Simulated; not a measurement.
# K2AlGaO4 (built on the sites of a database entry of KAlO2): the cell at rest

Aim: bring K2AlGaO4 (built on the sites of a database entry of KAlO2) to small forces and stress, as phonons need.

Main program and level: unnamed code; DFT LDA, scalar-relativistic, plane waves, PAW.

The structure was built from a prototype and need not be the compound's stable phase.

## (1) Starting point

The structure is cubic, space group F-43m (No. 216). The conventional cell has a = 7.837 Å, b = 7.837 Å, c = 7.837 Å, α = 90.00°, β = 90.00°, γ = 90.00°. Nearest to K lie 12 O at 3.25 Å and 4 Ga at 3.39 Å and 4 K at 3.39 Å. K has 12 O at 3.25 Å and 4 K at 3.39 Å and 4 Al at 3.39 Å nearest. Ga has 4 O at 1.70 Å nearest. Nearest to Al lie 4 O at 1.70 Å. O has 1 Ga at 1.70 Å and 1 Al at 1.70 Å and 6 K at 3.25 Å nearest. Farther neighbours and most contacts between anions are not listed.

## (2) A coarse first look

First a cheap look: the gap decides the mesh and the occupations, the pressure tells how far the cell has to move.

File input.yaml:

```yaml
crystal:
  lattice:
    - [0.0, 3.91861, 3.91861]
    - [3.91861, 0.0, 3.91861]
    - [3.91861, 3.91861, 0.0]
  atoms:
    - { symbol: K, position: [0.0, 0.0, 0.0] }
    - { symbol: K, position: [0.25, 0.25, 0.25] }
    - { symbol: Ga, position: [0.75, 0.75, 0.75] }
    - { symbol: Al, position: [0.5, 0.5, 0.5] }
    - { symbol: O, position: [0.625, 0.625, 0.625] }
    - { symbol: O, position: [0.125, 0.625, 0.625] }
    - { symbol: O, position: [0.625, 0.625, 0.125] }
    - { symbol: O, position: [0.625, 0.125, 0.625] }
kpoints:
  mp_grid: { grid: [4, 4, 4] }
hamiltonian:
  xc: lda
scf:
  occupations: { method: gaussian, width: 0.1 }
output:
  forces: true
  stress: true
  eigenvalues: true
```

On the command line:

```console
$ dft run input.yaml --threads 8 --pin off --max-ram 14336MiB --backend cpu --events-out ev --progress --plain --runs-dir out
```

Numbers of over 12 decimals in the logs are rounded to 6 here.

Log:

```text
Engine: dft, x86_64-unknown-linux-gnu
Pseudopotentials: kind: paw
Pseudopotential: K, paw, valence charge 9, recommended cutoff 420 eV (normal), K.paw
Pseudopotential: Ga, paw, valence charge 13, recommended cutoff 420 eV (normal), Ga.paw
Pseudopotential: Al, paw, valence charge 3, recommended cutoff 420 eV (normal), Al.paw
[...]
k-point 0: bands = [... 25 lower, 4.1474, 4.8707, 4.8707, 4.8707, 7.9265, 11.3548, 11.3548, 11.3548, ... 3 higher]
  k-point 1: bands = [... 25 lower, 3.9743, 4.6117, 4.6117, 4.8761, 8.8390, 11.1866, 11.4696, 11.4696, ... 3 higher]
  k-point 2: bands = [... 25 lower, 3.4918, 4.4614, 4.4614, 4.8808, 10.3389, 10.5321, 10.9918, 11.9907, ... 3 higher]
  k-point 7: bands = [... 25 lower, 3.8009, 4.2665, 4.3368, 4.3884, 10.9198, 10.9340, 11.1428, 11.2166, ... 3 higher]
[key lines of the parts left out:]
SCF converged after 7 iterations
Free energy (F): -9439.880949 eV
Fermi energy:    6.406609 eV
P = ⅓ Tr σ = 10.6694 GPa (106.694 kbar)
```

It took 0.77 s on 8 threads of Intel Xeon Platinum 8488C (Sapphire Rapids), shared host; peak memory 0.49 GiB.

Numbers from this step:

* pressure: 10.67 GPa
* gap on the k-mesh: 3.046 eV
* volume per atom: 15.04 Å³
* direct gap on mesh: 3.056 eV

The coarse mesh shows a gap of 3.05 eV and a pressure of 10.7 GPa.

## (3) Coarse relaxation

The start is far from rest, so a relaxation with loose tolerances brings it close first.

input.yaml: that of step 2 with these lines changed.

```diff
@@ -24 +24,6 @@
   eigenvalues: true
+relax:
+  adjacent_minimum: "off"
+  f_tol: 0.05
+  max_steps: 80
+  cell: { stress_tol: 0.5 }
```

Log:

```text
[...]
Crystal: 8 atoms, lattice volume = 120.344 Å³
Basis set: ecut = 420 eV, 2397 PW (Γ)
Bands: 37, of which v1, the nominal top of the filled ones, is band 29 counted from 1 (28 counted from 0)
Symmetry: 24 space group operations
[...]
k-points: 8 of 64 (time reversal used)
[...]
- [4.030774, 4.030774, 0]
  atoms:
    - { symbol: K, position: [0, 1.9648624105337334e-19, 0] }
    - { symbol: K, position: [0.25, 0.25, 0.25] }
    - { symbol: Ga, position: [0.750000, 0.750000, 0.750000] }
    - { symbol: Al, position: [0.5, 0.5, 0.5] }
    - { symbol: O, position: [0.622435, 0.622435, 0.622435] }
    - { symbol: O, position: [0.132695, 0.622435, 0.622435] }
    - { symbol: O, position: [0.622435, 0.622435, 0.132695] }
    - { symbol: O, position: [0.622435, 0.132695, 0.622435] }
[key lines of the parts left out:]
SCF converged after 4 iterations
Free energy (F): -9440.374354 eV
Fermi energy:    5.473026 eV
P = ⅓ Tr σ = 0.0737 GPa (0.737 kbar)
```

Wall time 5.5 s (8 threads); peak memory 0.55 GiB.

Step by step:

```
step  energy less that of the first step (eV)  largest force component (eV/Å)  pressure (GPa)  volume (Å³)
   1                                   0.0000                          1.4879           10.67       120.34
   2                                  -0.3728                          0.5520            4.29       125.78
   3                                  -0.4453                          0.0613            0.63       129.64
   4                                  -0.4449                          0.0003            0.06       130.32
  5*                                  -0.4923                          0.0007            0.57       130.32
   6                                  -0.4915                          0.0077            0.06       130.98
  7*                                  -0.4934                          0.0078            0.07       130.98
```

Relaxation steps marked * repeat the geometry before them on a plane-wave basis chosen anew for their cell, so energy and pressure can jump there.

Forces are held to the 24 operations that the run works with; a distortion that breaks them can't arise in this run.

```
conventional cell, symmetrised  before  after  change
                         a (Å)   7.837  8.062  +2.9 %
                         b (Å)   7.837  8.062  +2.9 %
                         c (Å)   7.837  8.062  +2.9 %
              volume (Å³/atom)   15.04  16.37  +8.8 %
```

The atoms that moved most (Å, as changes of fractional coordinates times the final cell):

```
atom      dx      dy      dz  length
  O8   0.021  -0.021   0.021   0.036
  O7   0.021   0.021  -0.021   0.036
  O6  -0.021   0.021   0.021   0.036
  O5  -0.021  -0.021  -0.021   0.036
```

Numbers from this step:

- pressure: 0.07370 GPa
- gap on the k-mesh: 2.675 eV
- volume per atom: 16.37 Å³
- direct gap on mesh: 2.684 eV

In this step the volume went from 15.04 to 16.37 Å³/atom.

## (4) Bringing the structure to rest

Harmonic phonons are second derivatives at a point where the forces vanish, and they are wanted at zero stress, so atoms and cell are relaxed first.

File input.yaml:

```yaml
crystal:
  lattice:
    - [0.0, 4.0307744185, 4.0307744185]
    - [4.0307744185, 0.0, 4.0307744185]
    - [4.0307744185, 4.0307744185, 0.0]
  atoms:
    - { symbol: K, position: [0.0, 0.0, 0.0] }
    - { symbol: K, position: [0.25, 0.25, 0.25] }
    - { symbol: Ga, position: [0.75, 0.75, 0.75] }
    - { symbol: Al, position: [0.5, 0.5, 0.5] }
    - { symbol: O, position: [0.6224350998, 0.6224350998, 0.6224350998] }
    - { symbol: O, position: [0.1326947006, 0.6224350998, 0.6224350998] }
    - { symbol: O, position: [0.6224350998, 0.6224350998, 0.1326947006] }
    - { symbol: O, position: [0.6224350998, 0.1326947006, 0.6224350998] }
kpoints:
  mp_grid: { grid: [4, 4, 4] }
hamiltonian:
  xc: lda
scf:
  occupations: { method: gaussian, width: 0.02 }
output:
  forces: true
  stress: true
  eigenvalues: true
  write_density: true
  write_potential: true
  elf: true
  volumetric_format: npy
relax:
  adjacent_minimum: "off"
  f_tol: 0.005
  max_steps: 80
  cell: { stress_tol: 0.05 }
```

Log:

```text
[...]
Crystal: 8 atoms, lattice volume = 130.977 Å³
Basis set: ecut = 420 eV, 2637 PW (Γ)
Bands: 37, of which v1, the nominal top of the filled ones, is band 29 counted from 1 (28 counted from 0)
[... 1 set-up line as in the run before ...]
[...]
k-points: 8 of 64 (time reversal used)
[...]
SCF iter   1: F=—  HF=-9440.444570 eV  |F-HF|=—  |Δ(HF+E_count)|=         —  Δρ=1.42e-2  dr2=2.49e-1  ethr=1.77e-3  ⟨swp⟩=7.4  Hψ=1446  notcnv=0
[...]
SCF iter   7: F=-9440.374354 eV  HF=-9440.374354 eV  |F-HF|=4.31e-8  |Δ(HF+E_count)|=   6.17e-8  Δρ=6.29e-6  dr2=9.79e-8  ethr=1.72e-10  ⟨swp⟩=12.1  Hψ=2307  notcnv=0
SCF 1 converged in 7 iterations: F = -9440.374354 eV  dr2 = 9.79e-8
[...]
relax step   1: F+E_penalty+E_count = -9440.37435362 eV  Δ(F+E_penalty+E_count) = +0.000e0 eV  max|allowed force component| = 7.784e-3 eV/Å  Δτ_max = 0.0000 Å  P = +0.074 GPa  Ω = 130.977 Å³  (7 SCF iters, dr2 threshold 1.00e-7 eV, accepted)
Crystal: 8 atoms, lattice volume = 131.023 Å³
[...]
SCF iter   4: F=-9440.374230 eV  HF=-9440.374230 eV  |F-HF|=2.42e-9  |Δ(HF+E_count)|=   2.40e-8  Δρ=1.26e-6  dr2=4.73e-9  ethr=2.37e-11  ⟨swp⟩=5.0  Hψ=1641  notcnv=0
SCF 2 converged in 4 iterations: F = -9440.374230 eV  dr2 = 4.73e-9
relax step   2: F+E_penalty+E_count = -9440.37422990 eV  Δ(F+E_penalty+E_count) = +1.237e-4 eV  max|allowed force component| = 4.501e-3 eV/Å  Δτ_max = 0.0001 Å  P = +0.038 GPa  Ω = 131.023 Å³  energy of the carried Pulay correction = -1.442e-4 eV  (4 SCF iters, dr2 threshold 1.38e-8 eV, accepted)
[...]
SCF iter   1: F=—  HF=-9440.374885 eV  |F-HF|=—  |Δ(HF+E_count)|=         —  Δρ=1.27e-5  dr2=3.66e-8  ethr=2.27e-7  ⟨swp⟩=3.2  Hψ=2126  notcnv=0
eigensolver tolerance schedule: the retry pair's looser diagonalisation over-reported the residual by 3588.96 of it (diagonalisation noise at 0.36 of the residual, at the tolerance the schedule requests for it); recorded, not acted on — ethr = c·dr2/N_el stays at c = 1.0e-1
[...]
SCF iter   2: F=—  HF=-9440.374887 eV  |F-HF|=—  |Δ(HF+E_count)|=   1.94e-6  Δρ=6.03e-6  dr2=1.37e-8  ethr=6.31e-11  ⟨swp⟩=2.8  Hψ=580  notcnv=0
[...]
SCF iter   5: F=-9440.374887 eV  HF=-9440.374887 eV  |F-HF|=4.18e-11  |Δ(HF+E_count)|=  1.09e-11  Δρ=1.22e-7  dr2=2.39e-11  ethr=1.00e-12  ⟨swp⟩=6.9  Hψ=1364  notcnv=0
SCF 3 converged in 5 iterations: F = -9440.374887 eV  dr2 = 2.39e-11
relax step   3: F+E_penalty+E_count = -9440.37488672 eV  Δ(F+E_penalty+E_count) = -6.568e-4 eV  max|allowed force component| = 4.516e-3 eV/Å  Δτ_max = 0.0000 Å  P = +0.040 GPa  Ω = 131.023 Å³  stress off target by 3.98e-2 GPa  SCF on the basis re-selected at this cell (its energy is not comparable with the rows above)  (5 SCF iters)
[...]
SCF converged after 5 iterations
Free energy (F): -9440.374887 eV
[...]
Internal energy: -9440.374887 eV  (E = F + TS)
E sigma→0 (E₀):  -9440.374887 eV
Fermi energy:    5.465893 eV
[...]
--- Forces (eV/Å), atoms counted from 1 ---
  atom   1  K      0.00000000     0.00000000     0.00000000
  atom   2  K      0.00000000    -0.00000000    -0.00000000
  atom   3  Ga     0.00000000     0.00000000     0.00000000
  atom   4  Al    -0.00000000    -0.00000000    -0.00000000
  atom   5  O      0.00451559     0.00451559     0.00451559
  atom   6  O      0.00451559    -0.00451559    -0.00451559
  atom   7  O     -0.00451559    -0.00451559     0.00451559
  atom   8  O     -0.00451559     0.00451559    -0.00451559
  max |Σ_I F_I| component: 3.64e-17 eV/Å
--- Stress (GPa, compression-positive) ---
        0.039819      -0.000000      -0.000000
       -0.000000       0.039819       0.000000
       -0.000000       0.000000       0.039819
  P = ⅓ Tr σ = 0.0398 GPa (0.398 kbar)
--- Band table (eV; the first three rows and the last of 8) ---
  k-point 0: bands = [... 25 lower, 3.2447, 4.1198, 4.1198, 4.1198, 6.8028, 10.4062, 10.4062, 10.4062, ... 4 higher]
  k-point 1: bands = [... 25 lower, 3.1241, 3.8559, 3.8559, 4.1244, 7.6715, 10.2026, 10.5327, 10.5327, ... 4 higher]
  k-point 2: bands = [... 25 lower, 2.7546, 3.6610, 3.6610, 4.1288, 9.1870, 9.3695, 9.8547, 11.0011, ... 4 higher]
  k-point 7: bands = [... 25 lower, 3.0369, 3.4937, 3.6082, 3.6773, 9.7839, 9.8701, 10.0426, 10.2414, ... 4 higher]
--- Relaxed structure (2 steps of the walk, 2 accepted, 1 SCFs on fresh bases) ---
[...]
cell:  # Å, volume = 131.0233 Å³
    - [0, 4.031248, 4.031248]
    - [4.031248, 0, 4.031248]
    - [4.031248, 4.031248, 0]
  atoms:
    - { symbol: K, position: [0, 0, 0] }
    - { symbol: K, position: [0.25, 0.25, 0.25] }
    - { symbol: Ga, position: [0.750000, 0.750000, 0.750000] }
    - { symbol: Al, position: [0.5, 0.5, 0.5] }
    - { symbol: O, position: [0.622443, 0.622443, 0.622443] }
    - { symbol: O, position: [0.132672, 0.622443, 0.622443] }
    - { symbol: O, position: [0.622443, 0.622443, 0.132672] }
    - { symbol: O, position: [0.622443, 0.132672, 0.622443] }
```

Run time: 2.5 s. Hardware: 8 threads; peak memory 0.55 GiB; 13 s of CPU time.

Little changed from the start: no atom moved by 0.005 Å and no cell edge by 0.1 %.

Numbers from this step:

```
pressure           : 0.03982 GPa
gap on the k-mesh  : 2.674 eV
volume per atom    : 16.38 Å³
direct gap on mesh : 2.683 eV
```

Electrostatic potential energy in the ac plane of the conventional cell at fractional y = 0.250, with atoms of K and Ga within 0.2 Å of it. With pseudopotentials it is smooth inside the atoms' cores, unlike the true potential.

Values in eV, 12 rows by 16 columns, each cell a mean:
```
  9   9   8   8   7   8   9   9  10  10  10   9   9  10  10  10
  9   7   3  -5  -7   1   6   9  10   9   5  -3  -5   3   8  10
  9   6  -9 -34 -35 -20   3   8  10   8  -7 -16 -15 -13   5   9
  9   6  -6 -29 -32 -15   4   8  10   8  -4 -15 -16 -10   6  10
  9   8   5   1   0   4   7   9  10   9   7   3   1   6   9  10
  9   9   9   8   8   9   9   9  10  10  10  10   9  10  10  10
 10  10  10   9   9  10  10  10   9   9   8   8   7   8   9   9
 10   9   5  -3  -5   3   8  10   9   7   3  -5  -7   1   6   9
 10   8  -7 -16 -15 -13   5   9   9   6  -9 -34 -35 -20   3   8
 10   8  -4 -15 -16 -10   6  10   9   6  -6 -29 -32 -15   4   8
 10   9   7   3   1   6   9  10   9   8   5   1   0   4   7   9
 10  10  10  10   9  10  10  10   9   9   9   8   8   9   9   9
```
Columns run along a (8.1 Å; values clipped at the 3rd and 97th percentile), rows up along c (8.1 Å), edges of the conventional cell, whose origin can differ from the input's. Atoms in or near the plane, at fractional coordinates: K at (0.75, 0.25), K at (0.25, 0.75), Ga at (0.25, 0.25), Ga at (0.75, 0.75).

ELF in the ac plane of the conventional cell at fractional y = 0.250, with atoms of K and Ga within 0.2 Å of it. It is the smooth field of the valence electrons, not physical close to the nuclei.

Ten even steps from '0' (0.02) to '9' (0.86), each cell a mean:
```
00000000000013431013431
10000000000135641014653
10014664100146642124664
10059998510134421112443
00289999820012210001211
00399889930001110001100
00289999820012210001211
10159999500134421112443
10014664100146642124664
10000000000135642124653
00000000000013431013431
01221001221001110001110
13542002453100000000000
25653113565200002321000
35542112454200158985100
12321001232100499998400
01110000110000699899600
00110000110000699899600
12321001232100499999400
24542112454200158985100
25653113565200012320000
13542012553100000000000
01221001321001110001110
```
Columns run along a (8.1 Å), rows up along c (8.1 Å), edges of the conventional cell, whose origin can differ from the input's. Atoms in or near the plane, at fractional coordinates: K at (0.75, 0.25), K at (0.25, 0.75), Ga at (0.25, 0.25), Ga at (0.75, 0.75).

Valence density in the ac plane of the conventional cell at fractional y = 0.250, with atoms of K and Ga within 0.2 Å of it. It is the smooth field of the valence electrons, not physical close to the nuclei.

Values in e/Å³, 12 rows by 16 columns, each cell a mean:
```
 0  0  0  0  0  0  0  0  0  0  0  0  0  0  0  0
 0  0  0  1  1  0  0  0  0  0  0  0  0  0  0  0
 0  0  1  3  4  2  0  0  0  0  1 10 19  1  0  0
 0  0  1  3  3  1  0  0  0  0  0  6 10  1  0  0
 0  0  0  0  0  0  0  0  0  0  0  0  0  0  0  0
 0  0  0  0  0  0  0  0  0  0  0  0  0  0  0  0
 0  0  0  0  0  0  0  0  0  0  0  0  0  0  0  0
 0  0  0  0  0  0  0  0  0  0  0  1  1  0  0  0
 0  0  1 10 19  1  0  0  0  0  1  3  4  2  0  0
 0  0  0  6 10  1  0  0  0  0  1  3  3  1  0  0
 0  0  0  0  0  0  0  0  0  0  0  0  0  0  0  0
 0  0  0  0  0  0  0  0  0  0  0  0  0  0  0  0
```
Columns run along a (8.1 Å), rows up along c (8.1 Å), edges of the conventional cell, whose origin can differ from the input's. Atoms in or near the plane, at fractional coordinates: K at (0.75, 0.25), K at (0.25, 0.75), Ga at (0.25, 0.25), Ga at (0.75, 0.75).

In this step the volume went from 16.37 to 16.38 Å³/atom.

## (5) Tight relaxation

Phonons need a cell at rest on their own settings, so the relaxation is repeated with tight tolerances on forces and stress, using the mesh and the filling of the phonon run that follows.

File input.yaml:

```yaml
crystal:
  lattice:
    - [0.0, 4.0312475933, 4.0312475933]
    - [4.0312475933, 0.0, 4.0312475933]
    - [4.0312475933, 4.0312475933, 0.0]
  atoms:
    - { symbol: K, position: [0.0, 0.0, 0.0] }
    - { symbol: K, position: [0.25, 0.25, 0.25] }
    - { symbol: Ga, position: [0.75, 0.75, 0.75] }
    - { symbol: Al, position: [0.5, 0.5, 0.5] }
    - { symbol: O, position: [0.6224425118, 0.6224425118, 0.6224425118] }
    - { symbol: O, position: [0.1326724647, 0.6224425118, 0.6224425118] }
    - { symbol: O, position: [0.6224425118, 0.6224425118, 0.1326724647] }
    - { symbol: O, position: [0.6224425118, 0.1326724647, 0.6224425118] }
kpoints:
  mp_grid: { grid: [4, 4, 4] }
hamiltonian:
  xc: lda
scf:
  occupations: { method: fixed }
output:
  forces: true
  stress: true
  eigenvalues: true
relax:
  adjacent_minimum: "off"
  f_tol: 0.001
  max_steps: 60
  cell: { stress_tol: 0.01 }
```

Log:

```text
[...]
Crystal: 8 atoms, lattice volume = 131.023 Å³
Basis set: ecut = 420 eV, 2637 PW (Γ)
Bands: 37, of which v1, the nominal top of the filled ones, is band 29 counted from 1 (28 counted from 0)
[... 1 set-up line as in the run before ...]
[...]
k-points: 8 of 64 (time reversal used)
[...]
- { symbol: K, position: [0.250000, 0.250000, 0.250000] }
    - { symbol: Ga, position: [0.750000, 0.750000, 0.750000] }
    - { symbol: Al, position: [0.500000, 0.500000, 0.500000] }
    - { symbol: O, position: [0.622453, 0.622453, 0.622453] }
    - { symbol: O, position: [0.132642, 0.622453, 0.622453] }
    - { symbol: O, position: [0.622453, 0.622453, 0.132642] }
    - { symbol: O, position: [0.622453, 0.132642, 0.622453] }
[key lines of the parts left out:]
SCF converged after 6 iterations
Free energy (F): -9440.374736 eV
Fermi energy:    4.125402 eV
P = ⅓ Tr σ = 0.0017 GPa (0.017 kbar)
```

The job ended after 2.8 s (8 threads; peak memory 0.55 GiB).

Little changed from the start: no atom moved by 0.005 Å and no cell edge by 0.1 %.

This step gave:

```yaml
pressure: 0.001652 GPa
gap_on_the_k_mesh: 2.672 eV
direct_gap_on_mesh: 2.682 eV
```

The largest force component left is 0.020 meV/Å and the pressure is 0.002 GPa, within the tolerances set. The cell now holds 16.38 Å³/atom.

## (6) Outcome

```json
{
 "space group after relaxation (within 0.01 Å)": "F-43m",
 "lattice constant a": "8.064 Å",
 "lattice constant b": "8.064 Å",
 "lattice constant c": "8.064 Å",
 "volume per atom": "16.4 Å³",
 "gap on the k-mesh": "2.67 eV"
}
```

In words: The largest force component left is 0.020 meV/Å and the pressure is 0.002 GPa, within the tolerances set. The cell now holds 16.38 Å³/atom. The relaxation keeps the symmetry of its start, so it says nothing on stability against lower symmetry. The starting cell was built on a prototype and not taken from a measurement, so the phase need not exist.

[Logs are printed without paths, hosts, clocks, repeated set-up lines and the standing remarks that a program may print on its own settings, such as how far it seeks lower states.]

[Hosts, paths, dates, database ids (printed as entryN), source tags and the programs' standing remarks are cut or masked in the printed files.]
